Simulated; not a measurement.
## From LDA to G0W0: Ge2As4W (MoSi2N4-type monolayer)

How far does one-shot GW move the LDA gap of Ge2As4W (MoSi2N4-type monolayer)?

Main program and level: unnamed code; LDA, then G0W0 on it, plane waves, PAW.

### Step 1. Starting point

The cell holds 7 atoms: 1 W, 4 As and 2 Ge. Cell: a = 3.610 Å, b = 3.610 Å, c = 43.200 Å, α = 90.0°, β = 90.0°, γ = 120.0°. Vacuum lies along c.

The structure was relaxed with LDA. The runs that relaxed it are not among those shown. Spin-orbit coupling is left out unless a step names it. The Coulomb interaction is cut off across the vacuum.

### Step 2. Bands along the symmetry lines

The cheap functional maps the bands first; the places of the edges decide which points the dearer methods must see.

This step: DFT, LDA, plane waves, PAW; PAW set soft_1.

File input.yaml:

```yaml
crystal:
  lattice:
    - [3.6098771035, 0.0, 0.0]
    - [-1.8049385518, 3.1262452762, 0.0]
    - [0.0, 0.0, 43.2]
  atoms:
    - { symbol: W, position: [0.0, 0.0, 0.5] }
    - { symbol: As, position: [0.3333333333, 0.6666666667, 0.5335697027] }
    - { symbol: As, position: [0.3333333333, 0.6666666667, 0.4664302973] }
    - { symbol: Ge, position: [0.3333333333, 0.6666666667, 0.5889312921] }
    - { symbol: Ge, position: [0.3333333333, 0.6666666667, 0.4110687079] }
    - { symbol: As, position: [0.6666666667, 0.3333333333, 0.6157689906] }
    - { symbol: As, position: [0.6666666667, 0.3333333333, 0.3842310094] }
  periodic: [true, true, false]
kpoints:
  mp_grid: { grid: [6, 6, 1] }
  band_path:
    path:
      - [0, 0, 0]
      - [0.5, 0, 0]
      - [0.3333333333333, 0.3333333333333, 0]
      - [0, 0, 0]
    npoints: 10
hamiltonian:
  xc: lda
  pseudopotentials: { kind: paw, paw: { folder: soft_1 }, xc_functional: pbe }
scf:
  occupations: { method: fermi_dirac, width: 0.02 }
  n_extra_bands: 6
output:
  eigenvalues: true
  write_density: true
  write_potential: true
  elf: true
  volumetric_format: npy
```

Started as:

```bash
$ dft run input.yaml --threads 8 --pin off --max-ram 17510MiB --backend cpu --events-out ev --progress --plain --runs-dir out
```

Numbers of over 12 decimals in the logs are rounded to 6 here.

Output:

```text
scf.n_extra_bands = 6 over 51 filled bands (N_el = 102.0): the run solves 57 bands
Engine: dft, aarch64-unknown-linux-gnu
Pseudopotentials: kind: paw
Pseudopotential: W, paw, valence charge 14, recommended cutoff 420 eV (normal), soft_1/W.paw
Pseudopotential: As, paw, valence charge 15, recommended cutoff 420 eV (normal), soft_1/As.paw
Pseudopotential: Ge, paw, valence charge 14, recommended cutoff 420 eV (normal), soft_1/Ge.paw
Functional definition: SPW92
  exchange = slater_x
  correlation = pw_c
Crystal: 7 atoms, lattice volume = 487.528 Å³
Basis set: ecut = 420 eV, 9409 PW (Γ)
Bands: 57, of which v1, the nominal top of the filled ones, is band 51 counted from 1 (50 counted from 0)
Symmetry: 12 space group operations
Space group: P-6m2 (ITA 187), of the structure as read, at distance tolerance 7.9e-5 Å
k-points: 7 of 36 (time reversal used)
Non-local potential: W, projectors of the file, l = 0: 3, l = 1: 2, l = 2: 2, l = 3: 1
Non-local potential: As, projectors of the file, l = 0: 2, l = 1: 2, l = 2: 3, l = 3: 1
Non-local potential: Ge, projectors of the file, l = 0: 2, l = 1: 2, l = 2: 3, l = 3: 1
PAW form: soft (Blöchl's): semilocal exchange-correlation on the pseudo side does not see the compensation charge
PAW frozen core: W, regenerated for the run's functional, and the local potential with it (the file was generated under x = pbe(κ = 0.804, μ = 0.219515), c = pbe(β = 0.066725))
PAW frozen core: As, regenerated for the run's functional, and the local potential with it (the file was generated under x = pbe(κ = 0.804, μ = 0.219515), c = pbe(β = 0.066725))
PAW frozen core: Ge, regenerated for the run's functional, and the local potential with it (the file was generated under x = pbe(κ = 0.804, μ = 0.219515), c = pbe(β = 0.066725))
PAW one-centre angular grid: W, 590 points (default); XC on 64 Gauss nodes
PAW one-centre angular grid: As, 590 points (default); XC on 64 Gauss nodes
PAW one-centre angular grid: Ge, 590 points (default); XC on 64 Gauss nodes
Initial density: superposition of atomic densities (neutral atoms: chi_scale 0, normalization atom)
Initial wavefunctions: pseudopotential atomic-orbital guess
Functional: x = slater, c = lda
SCF iter   1: F=—  HF=-37657.101123 eV  |F-HF|=—  |Δ(HF+E_count)|=         —  Δρ=2.01e-2  dr2=3.27e0  ethr=3.10e-3  ⟨swp⟩=12.0  Hψ=1981  notcnv=0
preconditioner: auto → LDOS  [insulator: Δε(μ)=0.186 eV  Ē_g=7.769 eV  σ=0.020 eV  W_gap=0.98  n_scr=82 (ndim 8)  ℏωp=9.8 eV  f_vac=0.682  D(μ)=0.14/eV (n_scr^D=2)  ε∞_Penn≈2.6  β→1.0]
SCF iter   2: F=—  HF=-37657.239459 eV  |F-HF|=—  |Δ(HF+E_count)|=   1.38e-1  Δρ=1.27e-2  dr2=8.20e0  ethr=3.10e-3  ⟨swp⟩=5.3  Hψ=1032  notcnv=0  defer=10  recentre
SCF iter   3: F=—  HF=-37656.343732 eV  |F-HF|=—  |Δ(HF+E_count)|=   8.96e-1  Δρ=5.30e-3  dr2=1.76e-1  ethr=3.10e-3  ⟨swp⟩=4.0  Hψ=704  notcnv=0  defer=5
SCF iter   4: F=—  HF=-37656.318412 eV  |F-HF|=—  |Δ(HF+E_count)|=   2.53e-2  Δρ=2.39e-3  dr2=1.23e-1  ethr=1.73e-4  ⟨swp⟩=4.4  Hψ=809  notcnv=0  defer=9
SCF iter   5: F=—  HF=-37656.297767 eV  |F-HF|=—  |Δ(HF+E_count)|=   2.06e-2  Δρ=5.17e-4  dr2=3.92e-3  ethr=1.21e-4  ⟨swp⟩=3.9  Hψ=686  notcnv=0  defer=9
SCF iter   6: F=—  HF=-37656.297067 eV  |F-HF|=—  |Δ(HF+E_count)|=   7.00e-4  Δρ=2.07e-4  dr2=5.22e-4  ethr=3.84e-6  ⟨swp⟩=3.3  Hψ=786  notcnv=0  defer=9
SCF iter   7: F=—  HF=-37656.297073 eV  |F-HF|=—  |Δ(HF+E_count)|=   6.77e-6  Δρ=7.25e-5  dr2=4.82e-5  ethr=5.12e-7  ⟨swp⟩=3.3  Hψ=648  notcnv=0  defer=9
SCF iter   8: F=—  HF=-37656.297056 eV  |F-HF|=—  |Δ(HF+E_count)|=   1.70e-5  Δρ=1.77e-5  dr2=4.14e-6  ethr=4.72e-8  ⟨swp⟩=3.4  Hψ=803  notcnv=0  defer=9
SCF iter   9: F=—  HF=-37656.297058 eV  |F-HF|=—  |Δ(HF+E_count)|=   1.58e-6  Δρ=5.74e-6  dr2=2.51e-7  ethr=4.06e-9  ⟨swp⟩=3.6  Hψ=840  notcnv=0  defer=9
SCF iter  10: F=-37656.297058 eV  HF=-37656.297058 eV  |F-HF|=1.02e-9  |Δ(HF+E_count)|=   3.06e-7  Δρ=1.20e-6  dr2=8.62e-9  ethr=9.80e-11  ⟨swp⟩=12.1  Hψ=1476  notcnv=0
SCF 1 converged in 10 iterations: F = -37656.297058 eV  dr2 = 8.62e-9
  greatest PAW one-centre occupation: 0.999 electrons in one spin orbital (limit 2), on the As atom at site 2 (counted from 0), in its partial waves of l = 2
NSCF: frozen V_eff on 31 k-points
WARN: The output density's exchange-correlation potential varies sharply where the density is thin. Do not read a vacuum level from v_tot or v_xc, or from such a field of the output density. On a cell that repeats whose density bears no net charge and no dipole along the vacuum's axis use v_es (v_loc + v_h of the components); under efield.dipole_correction with no amplitude use v_es + v_field, which holds any externa [...]
SCF converged after 10 iterations
Free energy (F): -37656.297058 eV
Harris-Foulkes:  -37656.297058 eV  (|F-HF|=1.02e-9)
Internal energy: -37656.297057 eV  (E = F + TS)
E sigma→0 (E₀):  -37656.297058 eV
Entropy (-TS):   -0.000001 eV (-0.000 meV/atom)
Fermi energy:    -4.831957 eV
--- Per-component energies (eV) ---
  E_band       = -2990.280349
  E_kinetic    = 1004.395842
  E_local      = -578002.313626  (includes V_loc(G=0)·N_el)
  E_nonlocal   = -1132.450114
  E_hartree    = 288517.362187
  E_xc         = -690.342348
  E_vxc        = -659.795166  (∫ρ·V_xc dr)
  E_paw        = -19925.010534  (= ΣΔE_a)
  E_vpaw       = -1234.811798  (= ΣTr[D̂ρ^β])
  E_aug_tail   = 0.000141  (compensation charges beyond the density's cutoff)
  E_ewald      = 272559.660574
  E_core_change = 12.400819  (= ΣΔE_core)
  E_smearing   = -0.000001  (= −TS)
  E_closure    = -0.000000  (closes the sum)
  Σ components = -37656.297058   (vs F -37656.297058, Δ=0.00e0)
--- Band table (eV; the first three rows and the last of 7) ---
  k-point 0: bands = [... 47 lower, -5.3762, -5.3504, -5.3504, -5.1964, -3.0023, -2.9897, -2.1026, -2.1026, ... 2 higher]
  k-point 1: bands = [... 47 lower, -6.0521, -5.9960, -5.9912, -5.3791, -3.0816, -2.9168, -2.4054, -2.1403, ... 2 higher]
  k-point 2: bands = [... 47 lower, -6.8414, -6.4721, -6.3300, -5.9636, -3.9984, -3.4769, -3.2603, -2.9549, ... 2 higher]
  k-point 6: bands = [... 47 lower, -7.0255, -6.9429, -6.8959, -5.0552, -4.6087, -4.2496, -3.1327, -2.6965, ... 2 higher]
```

The job ended after 9.8 s (8 threads of Arm Neoverse V2, shared host; peak memory 1.8 GiB; 75 s of CPU time).

This step gave:

```yaml
filled_bands: 51
gap: 0.4466 eV
valence_top_at: K
conduction_bottom_at: K
least_direct_gap: 0.4466 eV
cell_height: 43.20 Å
thickness_between_outer_atoms: 10.00 Å
ionisation_potential_top_face: 5.055 eV
electron_affinity_top_face: 4.609 eV
```

The gap is direct, at (0.333, 0.333, 0.000).

The electronic bands at the labelled points (eV, zero at the top of the highest nominally filled band):

| point | band 48 | band 49 | band 50 | band 51 | band 52 | band 53 | band 54 | band 55 |
| --- | --- | --- | --- | --- | --- | --- | --- | --- |
| Γ | -0.32 | -0.30 | -0.30 | -0.14 | 2.05 | 2.07 | 2.95 | 2.95 |
| halfway | -1.43 | -1.41 | -1.12 | -0.67 | 1.68 | 1.90 | 1.93 | 2.56 |
| M | -2.11 | -1.36 | -1.00 | -0.88 | 0.97 | 1.27 | 1.53 | 1.57 |
| halfway | -2.25 | -2.08 | -1.41 | -0.39 | 0.72 | 1.11 | 1.55 | 2.55 |
| K | -1.97 | -1.89 | -1.84 | 0.00 | 0.45 | 0.81 | 1.92 | 2.36 |
| halfway | -1.94 | -1.92 | -1.00 | -0.75 | 1.51 | 1.97 | 2.35 | 2.90 |
| Γ | -0.32 | -0.30 | -0.30 | -0.14 | 2.05 | 2.07 | 2.95 | 2.95 |

Valence density in the ca plane at fractional y = 0.667, with atoms of As and Ge within 0.2 Å of it. It is the smooth field of the valence electrons, not physical close to the nuclei.

Ten steps, logarithmic in the rise over the least value, from '0' (0 e/Å³) to '9' (31 e/Å³), each cell a mean:
```
00000000000000000001111100000001111111100000
00000000000000000001111100000000111111000000
00000000000000000000111110000011111111110000
00000000000000000000111221111122211112221111
00000000000000000000012564212366311123663212
00000000000000000000013897322699521126995223
00000000000000000000013786222588421125884222
00000000000000000000012342111244211112432111
00000000000000000000111111000111111111111000
```
Columns run along c (16.0 Å, from fractional 0.21 to 0.58 of the cell), rows up along a (3.6 Å). Atoms in or near the plane, at fractional coordinates: As at (0.53, 0.33), As at (0.47, 0.33), Ge at (0.41, 0.33).

Electrostatic potential energy in the ca plane at fractional y = 0.667, with atoms of As and Ge within 0.2 Å of it. With pseudopotentials it is smooth inside the atoms' cores, unlike the true potential.

Values in eV, 5 rows by 16 columns, each cell a mean:
```
  0   0   0   0   0   0  -2 -10  -6  -2  -2  -4 -14  -7  -2  -2
  0   0   0   0   0   0  -1  -7  -8  -5  -4  -8 -10  -8  -6  -3
  0   0   0   0   0   0  -1  -5 -23 -18 -15 -14  -9 -15 -15 -13
  0   0   0   0   0   0  -1  -6 -24 -21 -14  -8 -10 -14 -10 -16
  0   0   0   0   0   0  -1  -5 -14 -10  -9 -14  -8 -11 -13  -6
```
Columns run along c (16.0 Å, from fractional 0.21 to 0.58 of the cell; values clipped at the 3rd and 97th percentile), rows up along a (3.6 Å). Atoms in or near the plane, at fractional coordinates: As at (0.53, 0.33), As at (0.47, 0.33), Ge at (0.41, 0.33).

### Step 3. One-shot GW

G0W0 replaces the xc potential by the self-energy, built once from these orbitals. Only a window of levels is corrected, while the sums run over the empty bands that the input names. This step takes PAW set soft_1 files.

This step: G0W0 on LDA, plane waves, PAW; PAW set soft_1.

input.yaml, the sections that differ from step 2:

```yaml
kpoints:
  mp_grid: { grid: [6, 6, 1] }
scf:
  occupations: { method: fixed }
  convergence: { dr2_threshold: 1.0e-10 }
gw:
  n_empty_bands: 580
  ecut_chi: 65.0
  qp_bands: [v2, c2]
  qp_kpoints: band_edges
  screening: { model: contour_deformation }
# crystal, hamiltonian: as in step 2
# output: removed
```

Output:

```text
[...]
Crystal: 7 atoms, lattice volume = 487.528 Å³
Basis set: ecut = 420 eV, 9409 PW (Γ)
Bands: 62, of which v1, the nominal top of the filled ones, is band 51 counted from 1 (50 counted from 0)
Symmetry: 12 space group operations
[...]
k-points: 7 of 36 (time reversal used)
[...]
SCF iter   1: F=—  HF=-37657.103318 eV  |F-HF|=—  |Δ(HF+E_count)|=         —  Δρ=2.00e-2  dr2=3.24e0  ethr=3.10e-3  ⟨swp⟩=6.9  Hψ=1642  notcnv=0  defer=56
[...]
SCF iter  14: F=-37656.297058 eV  HF=-37656.297058 eV  |F-HF|=1.09e-10  |Δ(HF+E_count)|=  3.20e-10  Δρ=4.38e-8  dr2=4.36e-11  ethr=1.00e-12  ⟨swp⟩=3.0  Hψ=966  notcnv=0
SCF 1 converged in 14 iterations: F = -37656.297058 eV  dr2 = 4.36e-11
[...]
NSCF: frozen V_eff on 7 k-points
G₀W₀ screening: q 1/7
[... further progress lines ...]
SCF converged after 14 iterations
Free energy (F): -37656.297058 eV
[...]
Internal energy: -37656.297058 eV  (E = F + TS)
E sigma→0 (E₀):  -37656.297058 eV
Fermi energy:    -5.055202 eV
[...]
--- Band table (eV; the first three rows and the last of 7) ---
  k-point 0: bands = [... 47 lower, -5.3762, -5.3504, -5.3504, -5.1964, -3.0023, -2.9897, -2.1026, -2.1026, ... 7 higher]
  k-point 1: bands = [... 47 lower, -6.0521, -5.9959, -5.9912, -5.3791, -3.0816, -2.9168, -2.4054, -2.1403, ... 7 higher]
  k-point 2: bands = [... 47 lower, -6.8414, -6.4721, -6.3300, -5.9636, -3.9984, -3.4769, -3.2603, -2.9549, ... 7 higher]
  k-point 6: bands = [... 47 lower, -7.0254, -6.9429, -6.8959, -5.0552, -4.6086, -4.2496, -3.1327, -2.6965, ... 7 higher]
  ° read free of the cell's end (the report's vacuum.weakly_bound_levels)
--- G₀W₀: contour deformation, 8 samples at zero and on the imaginary axis and 1 off it, 36 q-points, 580 empty bands' worth ---
  eigenvalues of the whole cell's RPA ε∞ on this k-mesh (on a slab, of 1 + 4πα/V) = 1.2749, 11.6926, 11.6926; static W/v taken at q = 0 is 0.230367
  bands read: the sum over 631 bands ends inside a degenerate multiplet in 1 slot, whose members it reads at an even weight; the widest, k=0: bands 631 to 632 (counted from 1) at 1/2 each
  gw.qp_kpoints: band_edges: 6 of 7 stored k-points solved, in 2 passes; an edge of the gap read off the rows below is read off those points alone
    valence top: of the k-points left out ik 4 came nearest to being solved in a further pass, in band 51 (counted from 1, as in the quasiparticle table): it holds the edge there only if its correction is more favourable than any solved in that band by at least 0.746 eV; those differ by 0.226 eV
    conduction bottom: of the k-points left out ik 4 came nearest to being solved in a further pass, in band 52 (counted from 1, as in the quasiparticle table): it holds the edge there only if its correction is more favourable than any solved in that band by at least 0.958 eV; those differ by 0.654 eV
  `?` marks the rows in doubt; gw_qp.tsv's column doubts and the gw_qp event give each row's grounds
    ik  band        ε_KS         Σx   Σc(E_QP)       V_xc       Z   E_QP_lin       E_QP  E_QP is
     0    50     -5.3504   -16.8468     1.0975   -15.7890  0.6790    -5.3110    -5.3106  root
     0    51     -5.1964   -16.7568     0.7148   -16.2340  0.6664    -5.0093    -5.0044  root
     0    52     -3.0023   -11.2083    -3.7275   -15.9790  0.6846    -2.1734    -1.9591  root ?
     0    53     -2.9897   -10.7301    -3.7617   -15.5386  0.6886    -2.1599    -1.9430  root ?
     1    50     -5.9912   -16.8345     1.2940   -15.5619  0.6734    -5.9699    -5.9697  root
     1    51     -5.3791   -17.5365     0.8399   -16.9086  0.6602    -5.1731    -5.1671  root
     1    52     -3.0816   -10.2839    -3.8190   -14.4918  0.6744    -2.6262    -2.6927  root ?
     1    53     -2.9168   -10.6014    -3.9973   -15.0285  0.6788    -2.3872    -2.4870  root ?
     2    50     -6.3300   -15.8456     1.4316   -14.4200  0.6650    -6.3240    -6.3240  root
     2    51     -5.9636   -17.0558     0.9809   -16.2570  0.6450    -5.7866    -5.7815  root
     2    52     -3.9984   -11.5006    -3.6498   -15.5769  0.6773    -3.4588    -3.5718  root ?
     2    53     -3.4769    -9.6382    -3.8463   -13.9040  0.8280    -2.8590    -3.0574  root ?
     3    50     -6.0552   -16.5957     0.9651   -15.7835  0.6487    -5.9062    -5.9023  root
     3    51     -5.9392   -17.7299     1.4500   -16.4171  0.6695    -5.8050    -5.8020  root
     3    52     -4.0828   -10.2925    -3.4950   -14.2015  0.6863    -3.5758    -3.6688  root ?
     3    53     -3.7826   -11.0330    -3.4172   -15.2997  0.6680    -3.2047    -2.9332  root ?
     5    50     -6.4809   -15.9576     1.5906   -14.3465  0.6676    -6.5015    -6.5014  root
     5    51     -5.6582   -18.0083     0.6587   -17.6370  0.6527    -5.3808    -5.3707  root
     5    52     -4.2352   -13.3952    -3.0528   -17.2723  0.6683    -3.6780    -3.4109  root ?
     5    53     -3.6072   -14.1615    -3.9123   -18.9348  0.6247    -3.0243    -2.7461  root ?
     6    50     -6.8959   -15.4535     1.7133   -13.6386  0.6550    -6.9992    -6.9974  root
     6    51     -5.0552   -18.4434     0.0591   -18.7473  0.6606    -4.7058    -4.6922  root
     6    52     -4.6086   -14.9503    -3.2094   -18.6559  0.6555    -4.0625    -4.1125  root ?
     6    53     -4.2496   -12.3610    -3.3002   -16.5187  0.6783    -3.6368    -3.3921  root ?
```

Wall time 10 min (8 threads); peak memory 15 GiB.

This step gave:

```yaml
bands_summed: 631
plane_waves_in_the_screening_matrix: 615
q_points_in_the_mesh: 36
g0w0_gap_on_the_mesh: 0.5798 eV
k_of_the_valence_top: 0.3333, 0.3333, 0
k_of_the_conduction_bottom: 0.3333, 0.3333, 0
starting_gap_on_the_mesh: 0.4466 eV
z_at_the_valence_top: 0.6606
z_at_the_conduction_bottom: 0.6555
least_direct_g0w0_gap_on_the_computed_points: 0.5798 eV
```

The gap on the mesh goes from 0.45 eV to 0.58 eV, a correction of +0.13 eV. The program marks an edge row as in doubt. Between the two edge states, bare exchange in place of the xc potential would open the gap by 3.40 eV, and correlation takes back 3.27 eV.

(Continued in part 2 of 2.)

[Paths, hosts, dates, memory and timing lines, banners, echoed tables and standing remarks are left out of the program output.]

[Logs are printed without paths, hosts, clocks, repeated set-up lines and the standing remarks that a program may print on its own settings, such as how far it seeks lower states.]

[Runs of the session that timed out or met a known fault of the program may be left out.]

[Cells called generated may have been cut or substituted from an entry of the Crystallography Open Database or the Materials Project.]

[Hosts, paths, dates, database ids (printed as entryN), source tags and the programs' standing remarks are cut or masked in the printed files.]
